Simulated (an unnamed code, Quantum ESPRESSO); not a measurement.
# honeycomb AlAs, 1 layer in an electric field, part 3 of 6

Wanted: polarisability and gap of honeycomb AlAs, 1 layer against a perpendicular field.

Quantum ESPRESSO 7.5; plane-wave DFT, LDA, GBRV ultrasoft pseudopotentials; geometry and cross-check by the unnamed code with PAW datasets.

So far. Step 3 (Ground state: no field): The run needed 10 iterations to bring the estimated error under 1e-09 Ry; the largest force on any atom, held or free, is 0.11 eV/Å. Step 4 (Potential by pp.x): The vacuum is flat to 0.1 meV/Å, so its level is well defined. Inside the slab the curve depends on the local part of the pseudopotentials; only the vacuum level has a meaning of its own.

### 5. Band structure: no field

The density is frozen and the levels are solved along a path.

f0.bands.in reads:

```
&control
  prefix = 'f0.bands'
  outdir = './out'
  pseudo_dir = './pseudo'
  calculation = 'bands'
  tefield = .true.
  dipfield = .true.
/
&system
  ibrav = 0
  nat = 2
  ntyp = 2
  ecutwfc = 40
  ecutrho = 200
  occupations = 'smearing'
  smearing = 'fd'
  degauss = 0.004
  edir = 3
  emaxpos = 0.97
  eopreg = 0.04
  eamp = 0.0
  nbnd = 10
/
&electrons
  conv_thr = 1e-07
  mixing_beta = 0.4
  electron_maxstep = 120
  mixing_mode = 'local-TF'
/
ATOMIC_SPECIES
  As  74.9216  as_lda_v1.uspp.F.UPF
  Al  26.9815  al_lda_v1.uspp.F.UPF
CELL_PARAMETERS angstrom
  4.05696302590890 0.00000000000000 0.00000000000000
  -2.02848151295445 3.51343304265129 -0.00000000000000
  0.00000000000000 -0.00000000000000 17.50000000000000
ATOMIC_POSITIONS crystal
  As  0.666666666667 0.333333333333 0.487271288461
  Al  0.333333333333 0.666666666667 0.512728711539
K_POINTS crystal_b
4
  0.0000000000 0.0000000000 0.0000000000 14
  0.5000000000 0.0000000000 0.0000000000 14
  0.3333333333 0.3333333333 0.0000000000 14
  0.0000000000 0.0000000000 0.0000000000 1
```

On the command line:

```sh
> cp -r out/f0.save out/f0.bands.save
> cp out/f0.xml out/f0.bands.xml
> OMP_NUM_THREADS=1 mpirun -n 4 pw.x -nk 4 -in f0.bands.in > f0.bands.out
```

The log of the run:

```text
[banner, memory and clock lines left out]
Program PWSCF v.7.5 starts

          URL

     Presently no symmetry can be used with electric field

     Atomic positions and unit cell read from directory:
     ./out/f0.bands.save/

     G-vector sticks info

     bravais-lattice index     =            0
     lattice parameter (alat)  =       7.6665  a.u.
     unit-cell volume          =    1683.3227 (a.u.)^3
     number of atoms/cell      =            2
     number of atomic types    =            2
     number of electrons       =         8.00
     number of Kohn-Sham states=           10
     kinetic-energy cutoff     =      40.0000  Ry
     charge density cutoff     =     200.0000  Ry
     Exchange-correlation= SLA  PZ   NOGX NOGC
                           (   1   1   0   0   0   0   0)

     celldm(1)=   7.666549  celldm(2)=   0.000000  celldm(3)=   0.000000
     celldm(4)=   0.000000  celldm(5)=   0.000000  celldm(6)=   0.000000

     crystal axes: (cart. coord. in units of alat)
               a(1) = (   1.000000   0.000000   0.000000 )
               a(2) = (  -0.500000   0.866025  -0.000000 )
               a(3) = (   0.000000  -0.000000   4.313571 )

     reciprocal axes: (cart. coord. in units 2 pi/alat)
               b(1) = (  1.000000  0.577350  0.000000 )
               b(2) = ( -0.000000  1.154701  0.000000 )
               b(3) = ( -0.000000  0.000000  0.231826 )

     PseudoPot. # 1 for As read from file:
     ./pseudo/as_lda_v1.uspp.F.UPF
     Pseudo is Ultrasoft + core correction, Zval =  5.0
     Generated by new atomic code, or converted to UPF format
     Using radial grid of  875 points,  6 beta functions with:
                l(1) =   0
                l(2) =   0
                l(3) =   1
                l(4) =   1
                l(5) =   2
                l(6) =   2
     Q(r) pseudized with  8 coefficients,  rinner =    1.300   1.300   1.300
                                                       1.300   1.300

     PseudoPot. # 2 for Al read from file:
     ./pseudo/al_lda_v1.uspp.F.UPF
     Pseudo is Ultrasoft + core correction, Zval =  3.0
     Generated by new atomic code, or converted to UPF format
     Using radial grid of  893 points,  3 beta functions with:
                l(1) =   0
                l(2) =   1
                l(3) =   2
     Q(r) pseudized with  8 coefficients,  rinner =    0.900   0.900   0.900
                                                       0.900   0.900

     atomic species   valence    mass     pseudopotential
     As                5.00    74.92160     As( 1.00)
     Al                3.00    26.98150     Al( 1.00)

     No symmetry found

   Cartesian axes

     site n.     atom                  positions (alat units)
         1        As     tau(   1) = (   0.5000000   0.2886751   2.1018795  )
         2        Al     tau(   2) = (  -0.0000000   0.5773503   2.2116919  )

     number of k points=    43  Fermi-Dirac smearing, width (Ry)=  0.0040
                       cart. coord. in units 2pi/alat
        k(    1) = (   0.0000000   0.0000000   0.0000000), wk =   0.0465116
        k(    2) = (   0.0357143   0.0206197   0.0000000), wk =   0.0465116
        k(    3) = (   0.0714286   0.0412393   0.0000000), wk =   0.0465116
        k(    4) = (   0.1071429   0.0618590   0.0000000), wk =   0.0465116
        k(    5) = (   0.1428571   0.0824786   0.0000000), wk =   0.0465116
        k(    6) = (   0.1785714   0.1030983   0.0000000), wk =   0.0465116
        k(    7) = (   0.2142857   0.1237179   0.0000000), wk =   0.0465116
        k(    8) = (   0.2500000   0.1443376   0.0000000), wk =   0.0465116
        k(    9) = (   0.2857143   0.1649572   0.0000000), wk =   0.0465116
        k(   10) = (   0.3214286   0.1855769   0.0000000), wk =   0.0465116
        k(   11) = (   0.3571429   0.2061965   0.0000000), wk =   0.0465116
        k(   12) = (   0.3928571   0.2268162   0.0000000), wk =   0.0465116
        k(   13) = (   0.4285714   0.2474358   0.0000000), wk =   0.0465116
        k(   14) = (   0.4642857   0.2680555   0.0000000), wk =   0.0465116
        k(   15) = (   0.5000000   0.2886751   0.0000000), wk =   0.0465116
        k(   16) = (   0.4880952   0.3092948   0.0000000), wk =   0.0465116
        k(   17) = (   0.4761905   0.3299144   0.0000000), wk =   0.0465116
        k(   18) = (   0.4642857   0.3505341   0.0000000), wk =   0.0465116
        k(   19) = (   0.4523810   0.3711537   0.0000000), wk =   0.0465116
        k(   20) = (   0.4404762   0.3917734   0.0000000), wk =   0.0465116
        k(   21) = (   0.4285714   0.4123930   0.0000000), wk =   0.0465116
        k(   22) = (   0.4166667   0.4330127   0.0000000), wk =   0.0465116
        k(   23) = (   0.4047619   0.4536324   0.0000000), wk =   0.0465116
        k(   24) = (   0.3928571   0.4742520   0.0000000), wk =   0.0465116
        k(   25) = (   0.3809524   0.4948717   0.0000000), wk =   0.0465116
        k(   26) = (   0.3690476   0.5154913   0.0000000), wk =   0.0465116
        k(   27) = (   0.3571429   0.5361110   0.0000000), wk =   0.0465116
        k(   28) = (   0.3452381   0.5567306   0.0000000), wk =   0.0465116
        k(   29) = (   0.3333333   0.5773503   0.0000000), wk =   0.0465116
        k(   30) = (   0.3095238   0.5361110   0.0000000), wk =   0.0465116
        k(   31) = (   0.2857143   0.4948717   0.0000000), wk =   0.0465116
        k(   32) = (   0.2619048   0.4536324   0.0000000), wk =   0.0465116
        k(   33) = (   0.2380952   0.4123930   0.0000000), wk =   0.0465116
        k(   34) = (   0.2142857   0.3711537   0.0000000), wk =   0.0465116
        k(   35) = (   0.1904762   0.3299144   0.0000000), wk =   0.0465116
        k(   36) = (   0.1666667   0.2886751   0.0000000), wk =   0.0465116
        k(   37) = (   0.1428571   0.2474358   0.0000000), wk =   0.0465116
        k(   38) = (   0.1190476   0.2061965   0.0000000), wk =   0.0465116
        k(   39) = (   0.0952381   0.1649572   0.0000000), wk =   0.0465116
        k(   40) = (   0.0714286   0.1237179   0.0000000), wk =   0.0465116
        k(   41) = (   0.0476190   0.0824786   0.0000000), wk =   0.0465116
        k(   42) = (   0.0238095   0.0412393   0.0000000), wk =   0.0465116
        k(   43) = (   0.0000000   0.0000000   0.0000000), wk =   0.0465116

     Dense  grid:    80393 G-vectors     FFT dimensions: (  36,  36, 150)

     Smooth grid:    57649 G-vectors     FFT dimensions: (  32,  32, 135)

     The potential is recalculated from file :
     ./out/f0.bands.save/charge-density

     negative rho (up, down):  2.867E-04 0.000E+00

     Adding external electric field

     Computed dipole along edir(3) :
        Dipole                0.1190 Ry au,          0.3024 Debye
        Dipole field          0.0009 Ry au,

        Potential amp.       -0.0564 Ry
        Total length         31.7474 bohr

     Starting wfcs are    8 randomized atomic wfcs +    2 random wfcs

     Band Structure Calculation
     Davidson diagonalization with overlap

     ethr =  1.25E-09,  avg # of iterations = 56.8

     End of band structure calculation

          k = 0.0000 0.0000 0.0000 (  7237 PWs)   bands (ev):

   -14.5280  -5.6605  -4.1735  -4.1735  -2.0601   0.1172   1.0770   1.0770
     1.6246   1.8321

          k = 0.0357 0.0206 0.0000 (  7237 PWs)   bands (ev):

   -14.5179  -5.6546  -4.3008  -4.1929  -1.9440   0.1378   1.0497   1.1229
     1.6399   1.8445

          k = 0.0714 0.0412 0.0000 (  7219 PWs)   bands (ev):

   -14.4877  -5.6432  -4.6066  -4.2486  -1.6731   0.1943   0.9903   1.2579
     1.6856   1.8801

          k = 0.1071 0.0619 0.0000 (  7199 PWs)   bands (ev):

   -14.4380  -5.6606  -4.9538  -4.3343  -1.3724   0.2560   0.9712   1.4750
     1.7599   1.9338

          k = 0.1429 0.0825 0.0000 (  7201 PWs)   bands (ev):

   -14.3697  -5.8239  -5.1671  -4.4411  -1.1290   0.2611   1.0961   1.7639
     1.8490   2.0015

          k = 0.1786 0.1031 0.0000 (  7181 PWs)   bands (ev):

   -14.2845  -6.1800  -5.1712  -4.5604  -0.9878   0.2055   1.3722   1.8891
     2.1133   2.1180

          k = 0.2143 0.1237 0.0000 (  7181 PWs)   bands (ev):

   -14.1844  -6.6003  -5.0802  -4.6838  -0.9542   0.1285   1.6122   1.9340
     2.3360   2.5100

          k = 0.2500 0.1443 0.0000 (  7187 PWs)   bands (ev):

   -14.0723  -7.0220  -4.9480  -4.8047  -1.0030   0.0235   1.5940   2.2002
     2.6550   2.8124

          k = 0.2857 0.1650 0.0000 (  7173 PWs)   bands (ev):

   -13.9522  -7.4227  -4.9179  -4.7911  -1.0982  -0.1395   1.5830   2.4828
     2.9203   3.2171

          k = 0.3214 0.1856 0.0000 (  7172 PWs)   bands (ev):

   -13.8292  -7.7897  -5.0191  -4.6185  -1.2117  -0.3614   1.6640   2.7615
     3.1618   3.6999

          k = 0.3571 0.2062 0.0000 (  7164 PWs)   bands (ev):

   -13.7101  -8.1121  -5.1055  -4.4391  -1.3278  -0.6096   1.8269   3.0495
     3.4191   4.0175

          k = 0.3929 0.2268 0.0000 (  7196 PWs)   bands (ev):

   -13.6027  -8.3794  -5.1747  -4.2645  -1.4398  -0.8436   2.0476   3.3354
     3.6713   4.1067

          k = 0.4286 0.2474 0.0000 (  7222 PWs)   bands (ev):

   -13.5164  -8.5810  -5.2251  -4.1119  -1.5433  -1.0276   2.3028   3.5059
     3.8732   4.1709

          k = 0.4643 0.2681 0.0000 (  7200 PWs)   bands (ev):

   -13.4601  -8.7069  -5.2558  -4.0042  -1.6244  -1.1396   2.5577   3.3931
     4.1330   4.1834

          k = 0.5000 0.2887 0.0000 (  7194 PWs)   bands (ev):

   -13.4404  -8.7498  -5.2661  -3.9648  -1.6564  -1.1761   2.6972   3.2760
     4.1835   4.2883

          k = 0.4881 0.3093 0.0000 (  7186 PWs)   bands (ev):

   -13.4386  -8.7474  -5.2945  -3.9599  -1.6395  -1.1524   2.6941   3.2762
     4.0086   4.4332

          k = 0.4762 0.3299 0.0000 (  7198 PWs)   bands (ev):

   -13.4334  -8.7403  -5.3757  -3.9461  -1.5984  -1.0752   2.6819   3.2752
     3.7945   4.5280

          k = 0.4643 0.3505 0.0000 (  7194 PWs)   bands (ev):

   -13.4248  -8.7288  -5.4988  -3.9252  -1.5533  -0.9335   2.6513   3.2665
     3.6127   4.5611

          k = 0.4524 0.3712 0.0000 (  7198 PWs)   bands (ev):

   -13.4131  -8.7134  -5.6510  -3.8988  -1.5172  -0.7263   2.5865   3.2406
     3.4987   4.5936

          k = 0.4405 0.3918 0.0000 (  7190 PWs)   bands (ev):

   -13.3988  -8.6945  -5.8199  -3.8680  -1.4917  -0.4641   2.4761   3.2095
     3.4574   4.6308

          k = 0.4286 0.4124 0.0000 (  7172 PWs)   bands (ev):

   -13.3822  -8.6732  -5.9951  -3.8337  -1.4743  -0.1605   2.3292   3.2018
     3.4540   4.6698

          k = 0.4167 0.4330 0.0000 (  7180 PWs)   bands (ev):

   -13.3641  -8.6505  -6.1681  -3.7967  -1.4633   0.1725   2.1687   3.2214
     3.4636   4.7031

          k = 0.4048 0.4536 0.0000 (  7192 PWs)   bands (ev):

   -13.3451  -8.6279  -6.3317  -3.7580  -1.4578   0.5233   2.0164   3.2579
     3.4759   4.7160

          k = 0.3929 0.4743 0.0000 (  7192 PWs)   bands (ev):

   -13.3260  -8.6069  -6.4799  -3.7187  -1.4576   0.8754   1.8934   3.2956
     3.4904   4.6725

          k = 0.3810 0.4949 0.0000 (  7190 PWs)   bands (ev):

   -13.3079  -8.5891  -6.6074  -3.6807  -1.4624   1.1877   1.8407   3.3093
     3.5188   4.4891

          k = 0.3690 0.5155 0.0000 (  7186 PWs)   bands (ev):

   -13.2918  -8.5759  -6.7098  -3.6460  -1.4710   1.3569   1.9556   3.2815
     3.5667   4.2691

          k = 0.3571 0.5361 0.0000 (  7184 PWs)   bands (ev):

   -13.2789  -8.5680  -6.7839  -3.6175  -1.4816   1.3766   2.2268   3.2288
     3.5996   4.0848

          k = 0.3452 0.5567 0.0000 (  7192 PWs)   bands (ev):

   -13.2703  -8.5648  -6.8282  -3.5980  -1.4910   1.3606   2.4872   3.2047
     3.5410   4.0085

          k = 0.3333 0.5774 0.0000 (  7200 PWs)   bands (ev):

   -13.2672  -8.5644  -6.8426  -3.5908  -1.4952   1.3525   2.5872   3.2588
     3.4340   4.0161

          k = 0.3095 0.5361 0.0000 (  7182 PWs)   bands (ev):

   -13.2815  -8.5583  -6.7901  -3.6243  -1.4700   1.3871   2.3928   2.9209
     3.7207   3.9513

          k = 0.2857 0.4949 0.0000 (  7178 PWs)   bands (ev):

   -13.3280  -8.5186  -6.6499  -3.7293  -1.3794   1.4626   2.0885   2.5444
     3.3942   4.3194

          k = 0.2619 0.4536 0.0000 (  7200 PWs)   bands (ev):

   -13.4080  -8.4201  -6.4469  -3.8964  -1.2195   1.4638   1.8027   2.3174
     3.0092   4.1079

          k = 0.2381 0.4124 0.0000 (  7192 PWs)   bands (ev):

   -13.5176  -8.2501  -6.2011  -4.1033  -1.0077   1.2849   1.5306   2.3524
     2.6739   3.6948

          k = 0.2143 0.3712 0.0000 (  7186 PWs)   bands (ev):

   -13.6491  -8.0069  -5.9276  -4.3272  -0.7751   1.0465   1.2623   2.2735
     2.6652   3.3280

          k = 0.1905 0.3299 0.0000 (  7176 PWs)   bands (ev):

   -13.7927  -7.6952  -5.6395  -4.5505  -0.5694   0.8389   1.0324   2.0360
     2.8051   3.0775

          k = 0.1667 0.2887 0.0000 (  7188 PWs)   bands (ev):

   -13.9389  -7.3236  -5.3491  -4.7601  -0.4597   0.7049   0.8591   1.8687
     2.6096   2.9384

          k = 0.1429 0.2474 0.0000 (  7198 PWs)   bands (ev):

   -14.0796  -6.9031  -5.0689  -4.9458  -0.4974   0.6350   0.7540   1.8156
     2.3653   2.7411

          k = 0.1190 0.2062 0.0000 (  7193 PWs)   bands (ev):

   -14.2079  -6.4509  -5.0948  -4.8113  -0.6597   0.5550   0.7279   1.8601
     2.1587   2.6015

          k = 0.0952 0.1650 0.0000 (  7189 PWs)   bands (ev):

   -14.3188  -6.0069  -5.1758  -4.5881  -0.9046   0.4474   0.7621   1.8584
     2.0242   2.2433

          k = 0.0714 0.1237 0.0000 (  7209 PWs)   bands (ev):

   -14.4085  -5.7045  -5.0707  -4.4084  -1.2157   0.3292   0.8429   1.6593
     1.8284   1.9620

          k = 0.0476 0.0825 0.0000 (  7211 PWs)   bands (ev):

   -14.4743  -5.6421  -4.7126  -4.2781  -1.5742   0.2210   0.9481   1.3351
     1.7070   1.8949

          k = 0.0238 0.0412 0.0000 (  7251 PWs)   bands (ev):

   -14.5145  -5.6528  -4.3394  -4.1997  -1.9087   0.1446   1.0399   1.1394
     1.6450   1.8486

          k = 0.0000 0.0000 0.0000 (  7237 PWs)   bands (ev):

   -14.5280  -5.6605  -4.1735  -4.1735  -2.0601   0.1172   1.0770   1.0770
     1.6246   1.8321

     XML data file, pseudopotentials, collected wavefunctions

```

Band numbers count within the set of bands kept for display. The electronic bands at the labelled points (eV, zero at the highest filled level of the SCF mesh; v1 is the highest filled band, c1 the lowest empty one):

| point | v3 | v2 | v1 | c1 | c2 | c3 | c4 |
| --- | --- | --- | --- | --- | --- | --- | --- |
| Γ | -2.07 | -0.58 | -0.58 | 1.53 | 3.71 | 4.67 | 4.67 |
| halfway | -3.43 | -1.36 | -1.21 | 2.59 | 3.61 | 5.18 | 5.79 |
| M | -5.16 | -1.68 | -0.37 | 1.93 | 2.41 | 6.29 | 6.87 |
| halfway | -5.06 | -2.58 | -0.21 | 2.13 | 3.76 | 5.76 | 6.81 |
| K | -4.97 | -3.25 | 0.00 | 2.10 | 4.94 | 6.18 | 6.85 |
| halfway | -3.73 | -1.76 | -1.17 | 3.13 | 4.30 | 4.45 | 5.46 |
| Γ | -2.07 | -0.58 | -0.58 | 1.53 | 3.71 | 4.67 | 4.67 |

The electronic bands as a text plot (rows in eV, shown from -5.2 to 5.4 only):

```
    5.2 |+++++++ +++++++                    +++++     ++   ++++++
    4.8 |++++++++                     ++++++   +++++         ++++
    4.3 |                           ++             +++++++++++
    3.9 |++++++++++                +                     ++++++++
    3.4 |          ++++           +
    3.0 |              +        ++               ++++++++
    2.6 |     +++++++++ ++++++++              +++        ++++
    2.1 |  +++         +++++++++++++++++++++++               +
    1.7 |++                                                   +++
    1.2 |
    0.8 |
    0.4 |
   -0.1 |                       ***************
   -0.5 |*****          ********               ****          ****
   -1.0 |  ** *****  ***                           ***   *****
   -1.4 |    *************                            *******
   -1.9 |*****            *******                  ***       ****
   -2.3 |     **                 **              **      ****
   -2.7 |       *                  ***        ***       *
   -3.2 |        **                   ********        **
   -3.6 |          **                               **
   -4.1 |            **                            *
   -4.5 |              *                       ****
   -4.9 |               ***********************
         Γ                   M           K                      Γ
```

Along this path the valence top lies at K and the conduction bottom at Γ.

### 6. Ground state: field 0.1 V/Å

eamp is the field in Hartree atomic units (1 a.u. = 51.42 V/Å). With dipfield on, it is the field in the vacuum beside an isolated sheet. The run starts from the density of the one before.

f1.in reads:

```
&control
  prefix = 'f1'
  outdir = './out'
  pseudo_dir = './pseudo'
  calculation = 'scf'
  tprnfor = .true.
  tefield = .true.
  dipfield = .true.
/
&system
  ibrav = 0
  nat = 2
  ntyp = 2
  ecutwfc = 40
  ecutrho = 200
  occupations = 'smearing'
  smearing = 'fd'
  degauss = 0.004
  edir = 3
  emaxpos = 0.97
  eopreg = 0.04
  eamp = 0.00194469
/
&electrons
  conv_thr = 1e-09
  mixing_beta = 0.4
  electron_maxstep = 120
  mixing_mode = 'plain'
  startingpot = 'file'
/
ATOMIC_SPECIES
  As  74.9216  as_lda_v1.uspp.F.UPF
  Al  26.9815  al_lda_v1.uspp.F.UPF
CELL_PARAMETERS angstrom
  4.05696302590890 0.00000000000000 0.00000000000000
  -2.02848151295445 3.51343304265129 -0.00000000000000
  0.00000000000000 -0.00000000000000 17.50000000000000
ATOMIC_POSITIONS crystal
  As  0.666666666667 0.333333333333 0.487271288461
  Al  0.333333333333 0.666666666667 0.512728711539
K_POINTS automatic
  12 12 1 0 0 0
```

On the command line:

```sh
> cp -r out/f0.save out/f1.save
> OMP_NUM_THREADS=1 mpirun -n 4 pw.x -nk 4 -in f1.in > f1.out
```

The log of the run:

```text
[banner, memory and clock lines left out]
Program PWSCF v.7.5 starts
[...]
number of electrons       =         8.00
     number of Kohn-Sham states=            8
     kinetic-energy cutoff     =      40.0000  Ry
     charge density cutoff     =     200.0000  Ry
[...]
number of k points=    74  Fermi-Dirac smearing, width (Ry)=  0.0040
[...]
Dense  grid:    80393 G-vectors     FFT dimensions: (  36,  36, 150)
[...]
The initial density is read from file :
[...]
negative rho (up, down):  2.867E-04 0.000E+00
[...]
Starting wfcs are    8 randomized atomic wfcs
[...]
negative rho (up, down):  2.865E-04 0.000E+00
[...]
estimated scf accuracy    <       0.00152046 Ry
[...]
negative rho (up, down):  2.868E-04 0.000E+00
[...]
estimated scf accuracy    <       0.00113892 Ry
[...]
negative rho (up, down):  2.872E-04 0.000E+00
[...]
estimated scf accuracy    <       0.00000433 Ry
[...]
negative rho (up, down):  2.870E-04 0.000E+00
[...]
estimated scf accuracy    <       0.00000254 Ry
[...]
negative rho (up, down):  2.870E-04 0.000E+00
[...]
estimated scf accuracy    <       0.00000004 Ry
[...]
negative rho (up, down):  2.869E-04 0.000E+00
[...]
estimated scf accuracy    <          2.7E-09 Ry
[...]
negative rho (up, down):  2.869E-04 0.000E+00
[...]
estimated scf accuracy    <          1.1E-09 Ry
[...]
negative rho (up, down):  2.868E-04 0.000E+00
[...]
Computed dipole along edir(3) :
        Dipole                0.1676 Ry au,          0.4260 Debye
        Dipole field          0.0013 Ry au,
        E field amplitude [Ha a.u.]:  1.9447E-03
        Potential amp.        0.0440 Ry
        Total length         31.7474 bohr
[...]
the Fermi energy is    -2.7755 ev
!    total energy              =     -46.42671136 Ry
     estimated scf accuracy    <          1.6E-10 Ry
     smearing contrib. (-TS)   =      -0.00000000 Ry
     internal energy E=F+TS    =     -46.42671135 Ry
[...]
one-electron contribution =     -61.72048902 Ry
     hartree contribution      =      32.14354081 Ry
     xc contribution           =     -35.21461557 Ry
     ewald contribution        =      18.36529461 Ry
     electric field correction =      -0.00044218 Ry
     convergence has been achieved in   8 iterations
     negative rho (up, down):  2.868E-04 0.000E+00
[...]
Total force =     0.005539     Total SCF correction =     0.000026
[...]
```

Numbers from this step:

```
free energy                          : -631.6676 eV
Fermi energy                         : -2.776 eV
dipole along the normal              : 0.08869 e·Å
valence top, on the run's zero       : -3.575 eV
conduction bottom, on the run's zero : -2.045 eV
gap by band count                    : 1.529 eV
```

The dipole goes from 0.0630 to 0.0887 e Å, 0.2573 e Å per V/Å.

(Continued in part 4 of 6.)

[Logs are printed without paths, hosts, clocks, repeated set-up lines and the standing remarks that a program may print on its own settings, such as how far it seeks lower states.]

[Hosts, paths, dates, database ids (printed as entryN), source tags and the programs' standing remarks are cut or masked in the printed files.]

[Maps of the electrostatic potential energy from the unnamed code leave out the sawtooth potential of an applied field or a dipole correction, so their vacuum need not be flat; planar profiles and work functions include it.]
